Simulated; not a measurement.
# Simulated STM of Pd(110)-(1x2)-In surface alloy, part 2 of 3

What would an STM show on Pd(110)-(1x2)-In surface alloy at several biases?

Plane-wave DFT, PBE, built-in PAW (the session's first sound run).

So far, work function, upper face (eV): step 2 (relaxing the slab) 4.35.

**3. Band densities for the images**

This step: plane-wave DFT, PBE, built-in PAW; Tersoff-Hamann images.

In the Tersoff-Hamann model the current follows the density of the states between the Fermi level and the bias, at the tip's place. That density is a faint tail, so the mesh is dense, empty bands are added and converged tightly, and narrow windows give the spectrum.

The input, input.yaml:

```yaml
crystal:
  lattice:
    - [7.78, 0.0, 0.0]
    - [0.0, 2.7506453788, 0.0]
    - [0.0, 0.0, 22.8492907576]
  atoms:
    - { symbol: Pd, position: [0.0, 0.0, 0.3720027939] }
    - { symbol: Pd, position: [0.5, 0.0, 0.3720027939] }
    - { symbol: Pd, position: [0.25, 0.5, 0.4321938389] }
    - { symbol: Pd, position: [0.75, 0.5, 0.4321938389] }
    - { symbol: Pd, position: [0.0, 0.0, 0.4937555686] }
    - { symbol: Pd, position: [0.5, 0.0, 0.4946250459] }
    - { symbol: Pd, position: [0.2522474408, 0.5, 0.559512096] }
    - { symbol: Pd, position: [0.7477525592, 0.5, 0.559512096] }
    - { symbol: Pd, position: [0.0, 0.0, 0.615518407] }
    - { symbol: In, position: [0.5, 0.0, 0.6219694092] }
kpoints:
  mp_grid: { grid: [8, 22, 1] }
hamiltonian:
  xc: pbe
scf:
  occupations: { method: fermi_dirac, width: 0.05 }
  convergence: { dr2_threshold: 1.0e-09 }
  n_extra_bands: 22
efield:
  axis: 3
  dipole_correction: true
  ramp_position: 0.97
  ramp_width: 0.06
output:
  band_densities:
    - { e_range: [-0.2, 0] }
    - { e_range: [-0.7, 0] }
    - { e_range: [-1.5, 0] }
    - { e_range: [0, 0.2] }
    - { e_range: [0, 0.7] }
    - { e_range: [0, 1.5] }
    - { e_range: [-2.0, -1.8] }
    - { e_range: [-1.8, -1.6] }
    - { e_range: [-1.6, -1.4] }
    - { e_range: [-1.4, -1.2] }
    - { e_range: [-1.2, -1.0] }
    - { e_range: [-1.0, -0.8] }
    - { e_range: [-0.8, -0.6] }
    - { e_range: [-0.6, -0.4] }
    - { e_range: [-0.4, -0.2] }
    - { e_range: [0.2, 0.4] }
    - { e_range: [0.4, 0.6] }
    - { e_range: [0.6, 0.8] }
    - { e_range: [0.8, 1.0] }
    - { e_range: [1.0, 1.2] }
    - { e_range: [1.2, 1.4] }
    - { e_range: [1.4, 1.6] }
    - { e_range: [1.6, 1.8] }
    - { e_range: [1.8, 2.0] }
  band_residual_tolerance: 0.0001
  dos: { projected: true, e_range: [-5, 4] }
  write_potential: true
  write_density: true
  volumetric_format: npy
```

Launch:

```console
dft run input.yaml --threads 4 --pin off --max-ram 6144MiB --backend cpu --events-out ev --progress --plain --runs-dir out
```

Numbers of over 12 decimals in the logs are rounded to 6 here.

The log of the run:

```text
[...]
Crystal: 10 atoms, lattice volume = 488.975 Å³
Basis set: ecut = 420 eV, 9575 PW (Γ)
Bands: 110, of which v1, the nominal top of the filled ones, is band 88 counted from 1 (87 counted from 0)
Symmetry: 4 space group operations
[...]
k-points: 60 of 176
[...]
SCF iter   1: F=—  HF=-68350.804123 eV  |F-HF|=—  |Δ(HF+E_count)|=         —  Δρ=8.90e-3  dr2=2.83e0  ethr=1.77e-3  p=0.086 e·Å  D=3.20e-2 V/Å  ΔV_dip=-0.73 eV  dr2_dipole=7.85e-1  V_vac-E_F(+/−)=4.04/4.77 eV  ⟨swp⟩=8.2  Hψ=29874  notcnv=0  defer=306
[...]
SCF iter  14: F=-68350.746749 eV  HF=-68350.746749 eV  |F-HF|=1.46e-11  |Δ(HF+E_count)|=   9.74e-9  Δρ=2.62e-7  dr2=6.99e-10  ethr=1.00e-12  p=0.063 e·Å  D=2.35e-2 V/Å  ΔV_dip=-0.54 eV  dr2_dipole=1.75e-12  V_vac-E_F(+/−)=4.35/4.88 eV  ⟨swp⟩=19.5  Hψ=31694  notcnv=0
SCF 1 converged in 14 iterations: F = -68350.746749 eV  dr2 = 6.99e-10
[...]
SCF converged after 14 iterations
Free energy (F): -68350.746749 eV
[...]
Internal energy: -68350.580478 eV  (E = F + TS)
E sigma→0 (E₀):  -68350.663613 eV
Entropy (-TS):   -0.166272 eV (-16.627 meV/atom)
Fermi energy:    2.766532 eV
Dipole field:    D = 0.023461 V/Å  (p = 0.063397 e·Å, saw-weighted, corrected)
Work function:   Φ+ = 4.3462 eV   Φ− = 4.8823 eV
[...]
--- Band table (eV; the first three rows and the last of 60) ---
  k-point 0: bands = [... 84 lower, 2.3961, 2.4838, 2.6366, 2.6852, 2.7343, 2.7350, 2.8821, 2.8994, ... 18 higher]
  k-point 1: bands = [... 84 lower, 2.3900, 2.4241, 2.5484, 2.6420, 2.6618, 2.6867, 2.8813, 3.0198, ... 18 higher]
  k-point 2: bands = [... 84 lower, 2.3210, 2.3729, 2.3743, 2.4796, 2.7044, 2.7164, 2.8335, 3.3312, ... 18 higher]
  k-point 59: bands = [... 84 lower, 2.8870, 2.9119, 3.3570, 3.4843, 5.1265, 5.2639, 5.6371, 5.7681, ... 18 higher]
--- Band densities, each state counted as filled ---
  window                                       electrons  max residual (eV)  cut levels
  e_range: [-0.2, 0]                            4.125000             2.9e-6           0
  e_range: [-0.7, 0]                           15.750000             2.9e-6           0
  e_range: [-1.5, 0]                           32.261364             2.9e-6           0
  e_range: [0, 0.2]                             3.022727             1.2e-5           0
  e_range: [0, 0.7]                             4.954545             2.9e-5           0
  e_range: [0, 1.5]                             7.420455             4.3e-5           0
  e_range: [-2, -1.8]                           3.738636             2.6e-6           0
  e_range: [-1.8, -1.6]                         3.772727             2.7e-6           0
  e_range: [-1.6, -1.4]                         3.943182             2.5e-6           0
  e_range: [-1.4, -1.2]                         4.102273             2.7e-6           0
  e_range: [-1.2, -1]                           4.102273             2.8e-6           0
  e_range: [-1, -0.8]                           4.125000             2.8e-6           0
  e_range: [-0.8, -0.6]                         4.227273             2.6e-6           0
  e_range: [-0.6, -0.4]                         4.363636             2.7e-6           0
  e_range: [-0.4, -0.2]                         5.090909             2.6e-6           0
  e_range: [0.2, 0.4]                           0.897727             1.2e-5           0
  e_range: [0.4, 0.6]                           0.659091             2.9e-5           0
  e_range: [0.6, 0.8]                           0.636364             4.3e-5           0
  e_range: [0.8, 1]                             0.579545             2.9e-5           0
  e_range: [1, 1.2]                             0.806818             3.3e-5           0
  e_range: [1.2, 1.4]                           0.590909             3.7e-5           0
  e_range: [1.4, 1.6]                           0.613636             2.7e-5           0
  e_range: [1.6, 1.8]                           0.511364             1.0e-5           0
  e_range: [1.8, 2]                             0.795455             3.2e-5           0
```

Elapsed: 1.9 min, on 4 threads of AMD EPYC 7B13 (Zen 3), shared host; peak memory 3.6 GiB; 7.4 min of CPU time.

This step gave:

- energy at zero smearing: -68350.6636 eV
- work function, upper face: 4.346 eV
- work function, lower face: 4.882 eV
- dipole along the normal: 0.06340 e·Å
- decay constant at -0.2 V: 1.114 Å⁻¹
- decay constant at -0.7 V: 1.150 Å⁻¹
- decay constant at -1.5 V: 1.180 Å⁻¹
- decay constant at +0.2 V: 1.113 Å⁻¹
- decay constant at +0.7 V: 1.090 Å⁻¹
- decay constant at +1.5 V: 1.016 Å⁻¹
- step between the vacuum levels: -0.5361 eV

Tip height over the top atom over a1 and a2. Constant current at the density 2.054e-04 e/Å^3, sample bias -0.2 V.

Values in Å, 12 rows by 16 columns, each cell a mean:
```
2.47 2.40 2.27 2.11 2.20 2.48 2.73 2.86 2.89 2.83 2.64 2.37 2.12 2.17 2.33 2.44
2.44 2.37 2.24 2.08 2.18 2.47 2.72 2.85 2.88 2.82 2.63 2.35 2.09 2.14 2.30 2.41
2.39 2.32 2.18 2.03 2.15 2.45 2.71 2.84 2.87 2.80 2.61 2.33 2.05 2.09 2.24 2.36
2.30 2.24 2.11 1.96 2.10 2.42 2.69 2.82 2.85 2.78 2.59 2.30 2.00 2.01 2.16 2.28
2.23 2.17 2.04 1.91 2.07 2.40 2.67 2.81 2.84 2.77 2.57 2.27 1.95 1.95 2.10 2.20
2.18 2.12 2.00 1.87 2.05 2.39 2.66 2.80 2.83 2.76 2.56 2.26 1.93 1.91 2.05 2.16
2.21 2.15 2.02 1.89 2.05 2.39 2.67 2.81 2.83 2.76 2.57 2.26 1.94 1.93 2.07 2.18
2.28 2.21 2.08 1.94 2.09 2.41 2.68 2.82 2.85 2.78 2.58 2.29 1.98 1.99 2.14 2.25
2.35 2.29 2.15 2.00 2.13 2.44 2.70 2.83 2.86 2.79 2.60 2.31 2.03 2.05 2.21 2.32
2.42 2.36 2.22 2.06 2.17 2.46 2.72 2.85 2.88 2.81 2.62 2.35 2.08 2.12 2.28 2.39
2.46 2.39 2.26 2.10 2.19 2.48 2.73 2.86 2.89 2.82 2.64 2.37 2.11 2.16 2.32 2.43
2.48 2.41 2.28 2.12 2.21 2.49 2.74 2.87 2.90 2.83 2.64 2.37 2.13 2.18 2.34 2.45
```
Columns: a1 from 0 to 0.963; rows upwards: a2 from 0 to 0.95.

Tip height over the top atom over a1 and a2. Constant current at the density 7.897e-06 e/Å^3, sample bias -0.2 V.

Values in Å, 12 rows by 16 columns, each cell a mean:
```
3.79 3.78 3.77 3.81 3.92 4.06 4.18 4.25 4.26 4.23 4.13 4.00 3.87 3.79 3.77 3.79
3.78 3.77 3.77 3.81 3.92 4.05 4.17 4.24 4.26 4.22 4.13 4.00 3.87 3.78 3.77 3.78
3.77 3.76 3.76 3.80 3.91 4.05 4.17 4.24 4.26 4.22 4.12 4.00 3.86 3.77 3.75 3.76
3.75 3.74 3.74 3.79 3.91 4.04 4.17 4.24 4.25 4.22 4.12 3.99 3.85 3.76 3.74 3.75
3.74 3.73 3.73 3.78 3.90 4.04 4.16 4.23 4.25 4.21 4.12 3.99 3.85 3.75 3.73 3.73
3.73 3.72 3.73 3.78 3.90 4.04 4.16 4.23 4.25 4.21 4.11 3.99 3.85 3.75 3.72 3.73
3.73 3.73 3.73 3.78 3.90 4.04 4.16 4.23 4.25 4.21 4.12 3.99 3.85 3.75 3.72 3.73
3.75 3.74 3.74 3.79 3.91 4.04 4.17 4.24 4.25 4.21 4.12 3.99 3.85 3.76 3.73 3.74
3.76 3.75 3.75 3.80 3.91 4.05 4.17 4.24 4.26 4.22 4.12 3.99 3.86 3.77 3.75 3.76
3.78 3.77 3.76 3.81 3.92 4.05 4.17 4.24 4.26 4.22 4.13 4.00 3.87 3.78 3.76 3.77
3.79 3.78 3.77 3.81 3.92 4.05 4.18 4.25 4.26 4.22 4.13 4.00 3.87 3.79 3.77 3.78
3.79 3.78 3.78 3.81 3.92 4.06 4.18 4.25 4.26 4.23 4.13 4.01 3.87 3.79 3.78 3.79
```
Columns: a1 from 0 to 0.963; rows upwards: a2 from 0 to 0.95.

Tip height over the top atom over a1 and a2. Constant current at the density 6.943e-04 e/Å^3, sample bias -0.7 V.

Values in Å, 12 rows by 16 columns, each cell a mean:
```
2.43 2.40 2.31 2.19 2.23 2.48 2.73 2.86 2.89 2.82 2.63 2.37 2.18 2.24 2.35 2.42
2.41 2.37 2.29 2.16 2.21 2.46 2.71 2.85 2.88 2.81 2.62 2.35 2.15 2.21 2.33 2.40
2.38 2.34 2.25 2.12 2.17 2.44 2.70 2.83 2.86 2.79 2.60 2.32 2.11 2.17 2.29 2.36
2.33 2.29 2.19 2.06 2.12 2.40 2.68 2.82 2.85 2.77 2.57 2.28 2.05 2.11 2.24 2.32
2.30 2.25 2.15 2.00 2.07 2.38 2.66 2.80 2.83 2.76 2.56 2.25 2.00 2.06 2.20 2.28
2.27 2.23 2.12 1.97 2.05 2.37 2.65 2.80 2.83 2.75 2.55 2.24 1.97 2.04 2.17 2.26
2.29 2.24 2.14 1.99 2.06 2.37 2.66 2.80 2.83 2.76 2.55 2.24 1.98 2.05 2.18 2.27
2.32 2.28 2.18 2.03 2.10 2.39 2.67 2.81 2.84 2.77 2.57 2.27 2.03 2.09 2.22 2.30
2.36 2.32 2.22 2.09 2.15 2.42 2.69 2.83 2.86 2.78 2.59 2.31 2.08 2.14 2.27 2.34
2.40 2.36 2.27 2.15 2.19 2.45 2.71 2.84 2.87 2.80 2.61 2.34 2.14 2.20 2.31 2.39
2.43 2.39 2.30 2.18 2.22 2.47 2.72 2.86 2.89 2.82 2.63 2.36 2.17 2.23 2.34 2.41
2.44 2.40 2.31 2.19 2.24 2.48 2.73 2.86 2.89 2.82 2.63 2.38 2.18 2.24 2.35 2.42
```
Columns: a1 from 0 to 0.963; rows upwards: a2 from 0 to 0.95.

Tip height over the top atom over a1 and a2. Constant current at the density 1.120e-03 e/Å^3, sample bias -1.5 V.

Ten even steps from '0' (2.05 Å) to '9' (2.83 Å):
```
665532113578999987531123556
665532113578999987531123556
665432113578999987531123456
665432112568999986521123456
655431012468999986421013455
555431002468999986420013455
554421002467899876420012445
554321002467899876420012345
554321002467899876420012345
554321002467899876420012345
554321002467899876420012345
554321002467899876420012345
554421002467899876420012445
555431002468999986420013455
655431012468999986421013455
665432112568999986521123456
665432113578999987531123456
665532113578999987531123556
665532113578999987531123556
666532113578999987531123566
```
Columns: a1 from 0 to 0.963; rows upwards: a2 from 0 to 0.95.

Density over a1 and a2. Constant height 4 Å over the top atom, sample bias +0.7 V.

Ten even steps from '_' (2.52 × 1e-5 e/Å³) to '@' (3.50 × 1e-5 e/Å³):
```
%%%%##++--::......--++##%%@@@@%%##++--......::--++##%%
%%%%##++--::......--++##%%@@@@%%##++--......::--++##%%
%%%%**++--::..__..::==**%%@@@@%%**==::..__..::--++**%%
%%##**++--::..__..::==**##%%%%##**==::..__..::--++**##
%%##**++--..____..::==++##%%%%##++==::..____..--++**##
####**==--..______..--++**####**++--..______..--==**##
####**==--..______..--==**####**==--..______..--==**##
####**==--..______..::==++****++==::..______..--==**##
####**==::..______..::==++****++==::..______..::==**##
####**==::..______..::==++****++==::..______..::==**##
####**==::..______..::==++****++==::..______..::==**##
####**==--..______..::==++****++==::..______..--==**##
####**==--..______..--==**####**==--..______..--==**##
####**==--..______..--++**####**++--..______..--==**##
%%##**++--..____..::==++##%%%%##++==::..____..--++**##
%%##**++--::..__..::==**##%%%%##**==::..__..::--++**##
%%%%**++--::..__..::==**%%@@@@%%**==::..__..::--++**%%
%%%%##++--::......--++##%%@@@@%%##++--......::--++##%%
%%%%##++--::......--++##%%@@@@%%##++--......::--++##%%
%%%%##++--::......--++##@@@@@@@@##++--......::--++##%%
```
Columns: a1 from 0 to 0.963; rows upwards: a2 from 0 to 0.95.

The local density of states 4 A over the top atom by energy, zero at the Fermi level; values in e/(Å³ eV):

| energy (eV) | mean over the cell | over In (atom 10) | over Pd (atom 9) |
| --- | --- | --- | --- |
| -1.90 | 9.2e-6 | 1.6e-5 | 5.6e-6 |
| -1.70 | 1.4e-5 | 2.9e-5 | 5.7e-6 |
| -1.50 | 1.1e-5 | 1.8e-5 | 8.4e-6 |
| -1.30 | 8.9e-6 | 1.5e-5 | 8.5e-6 |
| -1.10 | 1.0e-5 | 1.4e-5 | 1.3e-5 |
| -0.90 | 1.5e-5 | 2.0e-5 | 1.7e-5 |
| -0.70 | 2.2e-5 | 2.1e-5 | 3.1e-5 |
| -0.50 | 2.4e-5 | 5.3e-5 | 1.1e-5 |
| -0.30 | 4.6e-5 | 1.0e-4 | 1.9e-5 |
| -0.10 | 3.9e-5 | 7.5e-5 | 2.5e-5 |
| 0.10 | 3.5e-5 | 6.5e-5 | 2.2e-5 |
| 0.30 | 4.2e-5 | 5.2e-5 | 4.5e-5 |
| 0.50 | 4.9e-5 | 3.8e-5 | 7.6e-5 |
| 0.70 | 3.6e-5 | 5.4e-5 | 3.0e-5 |
| 0.90 | 5.3e-5 | 6.9e-5 | 7.4e-5 |
| 1.10 | 6.7e-5 | 1.5e-4 | 3.5e-5 |
| 1.30 | 1.5e-4 | 3.4e-4 | 4.7e-5 |
| 1.50 | 1.2e-4 | 2.5e-4 | 4.7e-5 |
| 1.70 | 9.0e-5 | 1.7e-4 | 4.7e-5 |
| 1.90 | 1.4e-4 | 2.7e-4 | 6.5e-5 |

States from 0 to 0.7 eV. Table of planar mean of the window's density by height over the top atom:

| height over the top atom (Å) | planar mean of the window's density (e/Å³) |
| --- | --- |
| 1.50 | 0.00503 |
| 1.75 | 0.00320 |
| 2.00 | 0.00198 |
| 2.25 | 0.00120 |
| 2.50 | 7.2e-4 |
| 2.75 | 4.3e-4 |
| 3.00 | 2.5e-4 |
| 3.25 | 1.5e-4 |
| 3.50 | 8.7e-5 |
| 3.75 | 5.1e-5 |
| 4.00 | 2.9e-5 |
| 4.25 | 1.7e-5 |
| 4.50 | 9.8e-6 |
| 4.75 | 5.6e-6 |
| 5.00 | 3.2e-6 |
| 5.25 | 1.9e-6 |
| 5.50 | 1.1e-6 |
| 5.75 | 6.1e-7 |
| 6.00 | 3.5e-7 |
| 6.25 | 2.0e-7 |
| 6.50 | 1.2e-7 |
| 6.75 | 6.8e-8 |
| 7.00 | 4.0e-8 |

Projected DOS per atom over height of the atomic layer and energy from the Fermi level. Layers: Pd2 Pd2 Pd2 Pd2 InPd from below.

Ten even steps from '_' (0.01 states/eV) to '@' (3.18 states/eV), each cell a mean:
```
__________
__________
__________
__________
________..
__________
__________
________..
________..
++++==::--
@@##++++++
%%**++++++
%%++****==
%%==++++++
##++****==
##**##%%==
****++##::
++##==##--
::++++**::
::**##**::
..++##==..
__......__
```
Columns: height of the atomic layer (Å) from 8.5 to 14.1; rows upwards: energy from the Fermi level (eV) from -4.97 to 3.92.

Band density in the ca plane at fractional y = 0.000, with atoms of Pd and In within 0.2 Å of it.

Ten steps, logarithmic in the rise over the least value, from '0' (0.00 Å⁻³) to '9' (0.36 Å⁻³), each cell a mean:
```
00135789862269998512688764200000000000000000
00124577631146776311367642100000000000000000
00012344210012333100134321000000000000000000
00001111001100111000011110000000000000000000
00000000001000000011000000000000000000000000
00000000000000000011000000000000000000000000
00001111000000000000000000000000000000000000
00012343210013332100000111100000000000000000
00013666631136666310001122110000000000000000
00024689851147887310001112210000000000000000
00024689852147886310011112210000000000000000
00024677741147886310001112110000000000000000
00013455420024454200000111100000000000000000
00011222100001111000000111000000000000000000
00000110000000000010000000000000000000000000
00000000000000000111000000000000000000000000
00000110001100000011001100000000000000000000
00011232100001221100022211000000000000000000
00123466420024554200246532100000000000000000
00135788751258887412578653100000000000000000
00136899962379999513789874200000000000000000
```
Columns run along c (16.0 Å, from fractional 0.27 to 0.97 of the cell), rows up along a (7.8 Å). Atoms in or near the plane, at fractional coordinates: Pd at (0.37, 0.00), Pd at (0.37, 0.50), Pd at (0.49, 0.00), Pd at (0.49, 0.50), Pd at (0.62, 0.00), In at (0.62, 0.50).

Band density in the ca plane at fractional y = 0.000, with atoms of Pd and In within 0.2 Å of it.

Ten steps, logarithmic in the rise over the least value, from '0' (0.0 Å⁻³) to '9' (1.6 Å⁻³), each cell a mean:
```
00124789851157887402699863100000000000000000
00013677631035764201577753100000000000000000
00012344310012442100234432100000000000000000
00001111000100111000011211000000000000000000
00000000011110000011000000000000000000000000
00000000011110000011000000000000000000000000
00001111000100010000000000000000000000000000
00012344310012332100000111000000000000000000
00124678641025664210000111100000000000000000
00135899963147876421001112110000000000000000
00136899973147887421001112110000000000000000
00135789852036775310001112110000000000000000
00123566531013543100000111100000000000000000
00011232100001111000000011000000000000000000
00000110001100000000000000000000000000000000
00000000011110000011000000000000000000000000
00000111001100000011001110000000000000000000
00011232100001221000122321000000000000000000
00013566520024653101356542100000000000000000
00024688751146876302688863100000000000000000
00124799852258987412699863100000000000000000
```
Columns run along c (16.0 Å, from fractional 0.27 to 0.97 of the cell), rows up along a (7.8 Å). Atoms in or near the plane, at fractional coordinates: Pd at (0.37, 0.00), Pd at (0.37, 0.50), Pd at (0.49, 0.00), Pd at (0.49, 0.50), Pd at (0.62, 0.00), In at (0.62, 0.50).

Band density in the ca plane at fractional y = 0.000, with atoms of Pd and In within 0.2 Å of it.

Ten steps, logarithmic in the rise over the least value, from '0' (0.0 Å⁻³) to '9' (2.7 Å⁻³), each cell a mean:
```
00125799862247987314799974200000000000000000
00024678641136775212578753100000000000000000
00012344320013442101244432100000000000000000
00001122111111111111012211000000000000000000
00000011011111000111100000000000000000000000
00000011011111000111100000000000000000000000
00001122111111111111110000000000000000000000
00012344321013442111111111000000000000000000
00124678741125775211001111100000000000000000
00135899862147886421011112100000000000000000
00135899963147887421011112110000000000000000
00124789852136886311001111100000000000000000
00013566531024653211001111100000000000000000
00011233210112221111111111000000000000000000
00000111111111001111110000000000000000000000
00000000011110000111100000000000000000000000
00000111111111101111011110000000000000000000
00011233210112322100123321000000000000000000
00013566531125664201466642100000000000000000
00124789852147886313689863100000000000000000
00135899963258987424799974200000000000000000
```
Columns run along c (16.0 Å, from fractional 0.27 to 0.97 of the cell), rows up along a (7.8 Å). Atoms in or near the plane, at fractional coordinates: Pd at (0.37, 0.00), Pd at (0.37, 0.50), Pd at (0.49, 0.00), Pd at (0.49, 0.50), Pd at (0.62, 0.00), In at (0.62, 0.50).

By hand: a state at energy E under a flat barrier decays with κ = 0.512 √(barrier in eV) Å⁻¹. For the window at +0.2 V the mean barrier is 4.35 − (+0.10) = 4.25 eV, so κ = 1.06 Å⁻¹ for states at the zone centre; the fit gives 1.11 Å⁻¹. It is larger, as for states with momentum along the surface, which decay faster.

Over the biases and setpoints the corrugation runs from 0.15 to 1.1 Å.

[end of part 2 of 3]

[Logs are printed without paths, hosts, clocks, repeated set-up lines and the standing remarks that a program may print on its own settings, such as how far it seeks lower states.]

[Hosts, paths, dates, database ids (printed as entryN), source tags and the programs' standing remarks are cut or masked in the printed files.]
